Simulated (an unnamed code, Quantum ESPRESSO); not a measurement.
# Mode couplings of MnIr (P4/mmm) in a second program, part 2 of 4

Each step names its level of theory.

So far. Step 2 (Relaxing tightly for phonons): The largest force is now zero by symmetry and the largest stress component 1.9e-4 GPa. Step 3 (Ground state with pw.x): With these potentials, mesh and smearing the cell is at 0.25 GPa. The relaxed cell has a = 2.624, c = 3.613 Å (conventional setting).

### Step 4. Phonons and couplings with ph.x: Fermi–Dirac smearing of 0.1 eV

Level of this step: DFT PBEsol, scalar-relativistic, plane waves, GBRV ultrasoft pseudopotentials (Quantum ESPRESSO).

ph.x gives each mode's frequency and linewidth; λ of a mode follows from Gaussian double-delta sums over the k mesh, here at four widths.

ph.in reads:

```
phonons and couplings
&INPUTPH
  prefix          = 'x'
  outdir          = './tmp'
  tr2_ph          = 1.0d-15
  fildyn          = 'x.dyn'
  fildvscf        = 'dvscf'
  ldisp           = .true.
  nq1             = 2
  nq2             = 2
  nq3             = 2
  electron_phonon = 'simple'
  el_ph_ngauss    = 0
  el_ph_sigma     = 0.00734986
  el_ph_nsigma    = 4
  alpha_mix(1)    = 0.5
  amass(1)        = 54.938
  amass(2)        = 192.217
/
```

The run is started by

```sh
OMP_NUM_THREADS=1 mpirun -n 4 ph.x -nk 4 -in ph.in > ph.x.log
```

What it wrote:

```text
[banner, memory and clock lines left out]
Program PHONON v.7.5

     ./tmp/x.save/

     IMPORTANT: XC functional enforced from input :
     Exchange-correlation= PBESOL
                           (   1   4  10   8   0   0   0)
     Any further DFT definition will be discarded
     Please, verify this is what you really want

     G-vector sticks info

     Check: negative core charge=   -0.000022

     negative rho (up, down):  1.528E-01 1.562E-01
     Reading collected, re-writing distributed wavefunctions in ./tmp/

     Dynamical matrices for ( 2, 2, 2)  uniform grid of q-points
     (   6 q-points):
       N         xq(1)         xq(2)         xq(3)
       1   0.000000000   0.000000000   0.000000000
       2   0.000000000   0.000000000  -0.363202470
       3   0.000000000  -0.500000000   0.000000000
       4   0.000000000  -0.500000000  -0.363202470
       5  -0.500000000  -0.500000000   0.000000000
       6  -0.500000000  -0.500000000  -0.363202470

     Number and degeneracy of irreps per q-point
       N         xq(1)         xq(2)         xq(3)   N irreps
       1   0.000000000   0.000000000   0.000000000       4
        1   1   2   2
       2   0.000000000   0.000000000  -0.363202470       4
        1   2   1   2
       3   0.000000000  -0.500000000   0.000000000       6
     No degeneracy
       4   0.000000000  -0.500000000  -0.363202470       6
     No degeneracy
       5  -0.500000000  -0.500000000   0.000000000       4
        1   1   2   2
       6  -0.500000000  -0.500000000  -0.363202470       4
        1   2   1   2

     Saving dvscf to file. Distribute only q points, not irreducible representations.

     Calculation of q =    0.0000000   0.0000000   0.0000000

     phonons and couplings

     bravais-lattice index     =            6
     lattice parameter (alat)  =       4.9592  a.u.
     unit-cell volume          =     167.9004 (a.u.)^3
     number of atoms/cell      =            2
     number of atomic types    =            2
     kinetic-energy cut-off    =      52.0000  Ry
     charge density cut-off    =     416.0000  Ry
     convergence threshold     =      1.0E-15
     beta                      =       0.5000
     number of iterations used =            4
     Exchange-correlation= PBESOL
                           (   1   4  10   8   0   0   0)

     celldm(1)=    4.95918  celldm(2)=    0.00000  celldm(3)=    1.37664
     celldm(4)=    0.00000  celldm(5)=    0.00000  celldm(6)=    0.00000

     crystal axes: (cart. coord. in units of alat)
               a(1) = (  1.0000  0.0000  0.0000 )
               a(2) = (  0.0000  1.0000  0.0000 )
               a(3) = (  0.0000  0.0000  1.3766 )

     reciprocal axes: (cart. coord. in units 2 pi/alat)
               b(1) = (  1.0000  0.0000  0.0000 )
               b(2) = (  0.0000  1.0000  0.0000 )
               b(3) = (  0.0000  0.0000  0.7264 )

     Atoms inside the unit cell:

     Cartesian axes

     site n.  atom      mass           positions (alat units)
        1  Mn     54.9380   tau(    1) = (    0.50000    0.50000    0.68832  )
        2  Ir    192.2170   tau(    2) = (    0.00000    0.00000    0.00000  )

     Computing dynamical matrix for
                    q = (   0.0000000   0.0000000   0.0000000 )

     17 Sym.Ops. (with q -> -q+G )

     G cutoff =  259.1517  (  24025 G-vectors)     FFT grid: ( 36, 36, 45)
     G cutoff =  129.5758  (   8531 G-vectors)  smooth grid: ( 24, 24, 32)

     number of k points=   120  Fermi-Dirac smearing, width (Ry)=  0.0073

     PseudoPot. # 1 for Mn read from file:
     ./pseudo/Mn.upf
     Pseudo is Ultrasoft + core correction, Zval = 15.0
     Using radial grid of  859 points,  6 beta functions with:
                l(1) =   0
                l(2) =   0
                l(3) =   1
                l(4) =   1
                l(5) =   2
                l(6) =   2
     Q(r) pseudized with  8 coefficients,  rinner =    0.950   0.950   0.950
                                                       0.950   0.950

     PseudoPot. # 2 for Ir read from file:
     ./pseudo/Ir.upf
     Pseudo is Ultrasoft + core correction, Zval = 15.0
     Using radial grid of  983 points,  7 beta functions with:
                l(1) =   0
                l(2) =   0
                l(3) =   1
                l(4) =   1
                l(5) =   1
                l(6) =   2
                l(7) =   2
     Q(r) pseudized with  8 coefficients,  rinner =    1.400   1.400   1.400
                                                       1.400   1.400

     Mode symmetry, D_4h(4/mmm) point group:

     Atomic displacements:
     There are    4 irreducible representations

     Representation     1      1 modes -  To be done

     Representation     2      1 modes -  To be done

     Representation     3      2 modes -  To be done

     Representation     4      2 modes -  To be done

     Alpha used in Ewald sum =   2.8000

     negative rho (up, down):  1.528E-01 1.562E-01

     Representation #   1 mode #   1

     Self-consistent Calculation

     Pert. #  1: Fermi energy shift (Ry) =     0.0000E+00     0.0000E+00

      thresh= 1.000E-02 alpha_mix =  0.500 |ddv_scf|^2 =  1.039E-04

     Pert. #  1: Fermi energy shift (Ry) =     0.0000E+00     0.0000E+00

      thresh= 1.019E-03 alpha_mix =  0.500 |ddv_scf|^2 =  9.264E-06

     Pert. #  1: Fermi energy shift (Ry) =     0.0000E+00     0.0000E+00

      thresh= 3.044E-04 alpha_mix =  0.500 |ddv_scf|^2 =  1.454E-07

     Pert. #  1: Fermi energy shift (Ry) =     0.0000E+00     0.0000E+00

      thresh= 3.814E-05 alpha_mix =  0.500 |ddv_scf|^2 =  2.185E-09

     Pert. #  1: Fermi energy shift (Ry) =     0.0000E+00     0.0000E+00

      thresh= 4.674E-06 alpha_mix =  0.500 |ddv_scf|^2 =  1.592E-11

     Pert. #  1: Fermi energy shift (Ry) =     0.0000E+00     0.0000E+00

      thresh= 3.990E-07 alpha_mix =  0.500 |ddv_scf|^2 =  1.820E-12

     Pert. #  1: Fermi energy shift (Ry) =     0.0000E+00     0.0000E+00

      thresh= 1.349E-07 alpha_mix =  0.500 |ddv_scf|^2 =  2.056E-14

     Pert. #  1: Fermi energy shift (Ry) =     0.0000E+00     0.0000E+00

      thresh= 1.434E-08 alpha_mix =  0.500 |ddv_scf|^2 =  6.976E-16

     End of self-consistent calculation

     Convergence has been achieved

     Representation #   2 mode #   2

     Self-consistent Calculation

     Pert. #  1: Fermi energy shift (Ry) =     0.0000E+00     0.0000E+00

      thresh= 1.000E-02 alpha_mix =  0.500 |ddv_scf|^2 =  6.780E-05

     Pert. #  1: Fermi energy shift (Ry) =     0.0000E+00     0.0000E+00

      thresh= 8.234E-04 alpha_mix =  0.500 |ddv_scf|^2 =  7.230E-06

     Pert. #  1: Fermi energy shift (Ry) =     0.0000E+00     0.0000E+00

[...]
Q(r) pseudized with  8 coefficients,  rinner =    1.400   1.400   1.400
                                                       1.400   1.400

     atomic species   valence    mass     pseudopotential
     Mn               15.00    54.93800     Mn( 1.00)
     Ir               15.00   192.21700     Ir( 1.00)

     Starting magnetic structure
     atomic species   magnetization
     Mn              0.085
     Ir             -0.007

     16 Sym. Ops., with inversion, found

   Cartesian axes

     site n.     atom                  positions (alat units)
         1        Mn     tau(   1) = (   0.5000000   0.5000000   0.6883213  )
         2        Ir     tau(   2) = (   0.0000000   0.0000000   0.0000000  )

     number of k points=   120  Fermi-Dirac smearing, width (Ry)=  0.0073

     Number of k-points >= 100: set verbosity='high' to print them.

     Dense  grid:    24025 G-vectors     FFT dimensions: (  36,  36,  45)

     Smooth grid:     8531 G-vectors     FFT dimensions: (  24,  24,  32)

     Check: negative core charge=   -0.000022

     The potential is recalculated from file :
     ./tmp/_ph0/x.q_6/x.save/charge-density

     negative rho (up, down):  1.528E-01 1.562E-01
     Starting wfcs are   25 atomic wfcs

     Band Structure Calculation
     Davidson diagonalization with overlap

     ethr =  3.33E-11,  avg # of iterations = 13.2

     End of band structure calculation

     Number of k-points >= 100: set verbosity='high' to print the bands.

     the Fermi energy is    22.7070 ev

     Writing config to output data dir ./tmp/_ph0/x.q_6/x.save/ :
     XML data file

     phonons and couplings

     bravais-lattice index     =            6
     lattice parameter (alat)  =       4.9592  a.u.
     unit-cell volume          =     167.9004 (a.u.)^3
     number of atoms/cell      =            2
     number of atomic types    =            2
     kinetic-energy cut-off    =      52.0000  Ry
     charge density cut-off    =     416.0000  Ry
     convergence threshold     =      1.0E-15
     beta                      =       0.5000
     number of iterations used =            4
     Exchange-correlation= PBESOL
                           (   1   4  10   8   0   0   0)

     celldm(1)=    4.95918  celldm(2)=    0.00000  celldm(3)=    1.37664
     celldm(4)=    0.00000  celldm(5)=    0.00000  celldm(6)=    0.00000

     crystal axes: (cart. coord. in units of alat)
               a(1) = (  1.0000  0.0000  0.0000 )
               a(2) = (  0.0000  1.0000  0.0000 )
               a(3) = (  0.0000  0.0000  1.3766 )

     reciprocal axes: (cart. coord. in units 2 pi/alat)
               b(1) = (  1.0000  0.0000  0.0000 )
               b(2) = (  0.0000  1.0000  0.0000 )
               b(3) = (  0.0000  0.0000  0.7264 )

     Atoms inside the unit cell:

     Cartesian axes

     site n.  atom      mass           positions (alat units)
        1  Mn     54.9380   tau(    1) = (    0.50000    0.50000    0.68832  )
        2  Ir    192.2170   tau(    2) = (    0.00000    0.00000    0.00000  )

     Computing dynamical matrix for
                    q = (  -0.5000000  -0.5000000  -0.3632025 )

     17 Sym.Ops. (with q -> -q+G )

     G cutoff =  259.1517  (  24025 G-vectors)     FFT grid: ( 36, 36, 45)
     G cutoff =  129.5758  (   8531 G-vectors)  smooth grid: ( 24, 24, 32)

     number of k points=   240  Fermi-Dirac smearing, width (Ry)=  0.0073

     PseudoPot. # 1 for Mn read from file:
     ./pseudo/Mn.upf
     Pseudo is Ultrasoft + core correction, Zval = 15.0
     Using radial grid of  859 points,  6 beta functions with:
[...]
l(6) =   2
     Q(r) pseudized with  8 coefficients,  rinner =    0.950   0.950   0.950
                                                       0.950   0.950

     PseudoPot. # 2 for Ir read from file:
     ./pseudo/Ir.upf
     Pseudo is Ultrasoft + core correction, Zval = 15.0
     Using radial grid of  983 points,  7 beta functions with:
                l(1) =   0
                l(2) =   0
                l(3) =   1
                l(4) =   1
                l(5) =   1
                l(6) =   2
                l(7) =   2
     Q(r) pseudized with  8 coefficients,  rinner =    1.400   1.400   1.400
                                                       1.400   1.400

     Mode symmetry, D_4h(4/mmm) point group:

     Atomic displacements:
     There are    4 irreducible representations

     Representation     1      1 modes -  To be done

     Representation     2      2 modes -  To be done

     Representation     3      1 modes -  To be done

     Representation     4      2 modes -  To be done

     Alpha used in Ewald sum =   2.8000

     negative rho (up, down):  1.528E-01 1.562E-01

     Representation #   1 mode #   1

     Self-consistent Calculation

[...]
End of self-consistent calculation

     Convergence has been achieved

     Representation #   2 modes #   2   3

     Self-consistent Calculation

[...]
End of self-consistent calculation

     Convergence has been achieved

     Representation #   3 mode #   4

     Self-consistent Calculation

[...]
End of self-consistent calculation

     Convergence has been achieved

     Representation #   4 modes #   5   6

     Self-consistent Calculation

      thresh= 1.000E-02 alpha_mix =  0.500 |ddv_scf|^2 =  1.492E-05

      thresh= 3.863E-04 alpha_mix =  0.500 |ddv_scf|^2 =  7.494E-07

      thresh= 8.657E-05 alpha_mix =  0.500 |ddv_scf|^2 =  7.841E-09

      thresh= 8.855E-06 alpha_mix =  0.500 |ddv_scf|^2 =  1.862E-10

      thresh= 1.364E-06 alpha_mix =  0.500 |ddv_scf|^2 =  5.108E-12

      thresh= 2.260E-07 alpha_mix =  0.500 |ddv_scf|^2 =  6.945E-14

      thresh= 2.635E-08 alpha_mix =  0.500 |ddv_scf|^2 =  1.594E-14

      thresh= 1.263E-08 alpha_mix =  0.500 |ddv_scf|^2 =  7.509E-16

     End of self-consistent calculation

     Convergence has been achieved

     Number of q in the star =    1
     List of q in the star:
          1  -0.500000000  -0.500000000  -0.363202470

     Diagonalizing the dynamical matrix

     q = (   -0.500000000  -0.500000000  -0.363202470 )

 **************************************************************************
     freq (    1) =       3.727528 [THz] =     124.336946 [cm-1]
     freq (    2) =       5.737472 [THz] =     191.381467 [cm-1]
     freq (    3) =       5.737472 [THz] =     191.381467 [cm-1]
     freq (    4) =       5.994270 [THz] =     199.947319 [cm-1]
     freq (    5) =       5.994270 [THz] =     199.947319 [cm-1]
     freq (    6) =       8.782976 [THz] =     292.968553 [cm-1]
 **************************************************************************

     Mode symmetry, D_4h(4/mmm) point group:

     freq (   1-   1) =        124.3  [cm-1]   --> A_2u X_4' M_4'
     freq (   2-   3) =        191.4  [cm-1]   --> E_u  X_5' M_5'
     freq (   4-   5) =        199.9  [cm-1]   --> E_g  X_5  M_5
     freq (   6-   6) =        293.0  [cm-1]   --> B_2g X_3  M_3

     Gaussian Broadening:   0.007 Ry, ngauss=   0
     DOS = 15.814973 states/spin/Ry/Unit Cell at Ef= 22.704318 eV
     double delta at Ef =313.062724
[...]
Gaussian Broadening:   0.015 Ry, ngauss=   0
     DOS = 14.335868 states/spin/Ry/Unit Cell at Ef= 22.707655 eV
     double delta at Ef =402.109113
[...]
Gaussian Broadening:   0.022 Ry, ngauss=   0
     DOS = 14.508929 states/spin/Ry/Unit Cell at Ef= 22.707373 eV
     double delta at Ef =483.756847
[...]
lambda(    5)=  0.2626   gamma=  130.75 GHz
     lambda(    6)=  0.0428   gamma=   45.71 GHz

     Gaussian Broadening:   0.029 Ry, ngauss=   0
     DOS = 14.906156 states/spin/Ry/Unit Cell at Ef= 22.703660 eV
     double delta at Ef =508.765860
     lambda(    1)=  0.1279   gamma=   25.29 GHz
     lambda(    2)=  0.0693   gamma=   32.49 GHz
     lambda(    3)=  0.0693   gamma=   32.49 GHz
     lambda(    4)=  0.2614   gamma=  133.68 GHz
     lambda(    5)=  0.2614   gamma=  133.68 GHz
     lambda(    6)=  0.0468   gamma=   51.34 GHz
```

Numbers from this step:

* highest frequency, solved or plainly interpolated: 314.0 cm⁻¹
* omega log against width: 20.06, 19.75, 19.46, 19.35 meV, at widths 0.1 to 0.4 eV

As ph.x prints them, no sum rule imposed; at the zone centre the sum is no linewidth. Double-delta sums:

```tsv
q1	q2	q3	star	mode	omega (meV)	lambda_q, sigma 0.1 eV	lambda_q, sigma 0.2 eV	lambda_q, sigma 0.3 eV	lambda_q, sigma 0.4 eV	half width at sigma 0.2 (meV)
0	0	0	1	1	0.4949	0	0	0	0	4.14e-5
0	0	0	1	2	0.4949	0	0	0	0	4.14e-5
0	0	0	1	3	0.7486	0	0	0	0	0
0	0	0	1	4	21.26	0.0183	0.0938	0.1225	0.1228	0.1403
0	0	0	1	5	21.26	0.0183	0.0938	0.1225	0.1228	0.1403
0	0	0	1	6	27.01	0	0.0188	0.0779	0.1198	0.04533
0	0	-0.5	1	1	12.19	0.0535	0.0896	0.0896	0.0821	0.04404
0	0	-0.5	1	2	12.19	0.0535	0.0896	0.0896	0.0821	0.04404
0	0	-0.5	1	3	16.69	0.0235	0.0665	0.0922	0.1081	0.06133
0	0	-0.5	1	4	27.66	0.0462	0.0505	0.0478	0.0457	0.128
0	0	-0.5	1	5	27.66	0.0462	0.0505	0.0478	0.0457	0.128
0	0	-0.5	1	6	38.93	0.0308	0.0533	0.0441	0.0381	0.2676
0	-0.5	0	2	1	14.66	0.0261	0.0674	0.0668	0.0666	0.04797
0	-0.5	0	2	2	14.83	0.0077	0.0257	0.0319	0.0359	0.01869
0	-0.5	0	2	3	19.48	3.749	2.125	1.36	1.024	2.669
0	-0.5	0	2	4	26.21	0.9153	0.5475	0.3886	0.3051	1.245
0	-0.5	0	2	5	28.77	0.0264	0.0421	0.0466	0.0499	0.1153
0	-0.5	0	2	6	34.36	0.0211	0.0364	0.0377	0.0401	0.1421
0	-0.5	-0.5	2	1	10.08	0.2609	0.2931	0.3536	0.3492	0.09851
0	-0.5	-0.5	2	2	11.68	0.0367	0.0525	0.073	0.0849	0.0237
0	-0.5	-0.5	2	3	19.47	0.1128	0.0952	0.0862	0.0859	0.1194
0	-0.5	-0.5	2	4	21.69	0.1128	0.2138	0.2767	0.2707	0.333
0	-0.5	-0.5	2	5	22.41	0.1054	0.1246	0.1151	0.1078	0.2071
0	-0.5	-0.5	2	6	30.84	0.0477	0.0729	0.08	0.0821	0.2295
-0.5	-0.5	0	1	1	11.57	0.1523	0.239	0.221	0.2032	0.106
-0.5	-0.5	0	1	2	19.48	0.1301	0.1817	0.2196	0.2338	0.2283
-0.5	-0.5	0	1	3	19.48	0.1301	0.1817	0.2196	0.2338	0.2283
-0.5	-0.5	0	1	4	23.36	0.3555	0.2944	0.2394	0.2084	0.5316
-0.5	-0.5	0	1	5	23.36	0.3555	0.2944	0.2394	0.2084	0.5316
-0.5	-0.5	0	1	6	30	0.0018	0.0345	0.0727	0.0886	0.1026
-0.5	-0.5	-0.5	1	1	15.42	0.3441	0.2189	0.151	0.1279	0.1722
-0.5	-0.5	-0.5	1	2	23.73	0.0663	0.0665	0.069	0.0693	0.1239
-0.5	-0.5	-0.5	1	3	23.73	0.0663	0.0665	0.069	0.0693	0.1239
-0.5	-0.5	-0.5	1	4	24.79	0.166	0.2205	0.2626	0.2614	0.4486
-0.5	-0.5	-0.5	1	5	24.79	0.166	0.2205	0.2626	0.2614	0.4486
-0.5	-0.5	-0.5	1	6	36.32	0.0375	0.0376	0.0428	0.0468	0.1644
```

Mean over the q mesh without its centre; few wavevectors enter, so none of the widths can be taken as converged. Table of coupling constant λ, lambda by Gaussian width:

```tsv
Gaussian width (eV)	coupling constant λ, lambda
0.100	1.87
0.200	1.41
0.300	1.19
0.400	1.06
```

λ runs from 1.87 at 0.1 eV to 1.06 at 0.4 eV.

(Part 2 of 4 ends here.)

[Logs are printed without paths, hosts, clocks, repeated set-up lines and the standing remarks that a program may print on its own settings, such as how far it seeks lower states.]

[Hosts, paths, dates, database ids (printed as entryN), source tags and the programs' standing remarks are cut or masked in the printed files.]
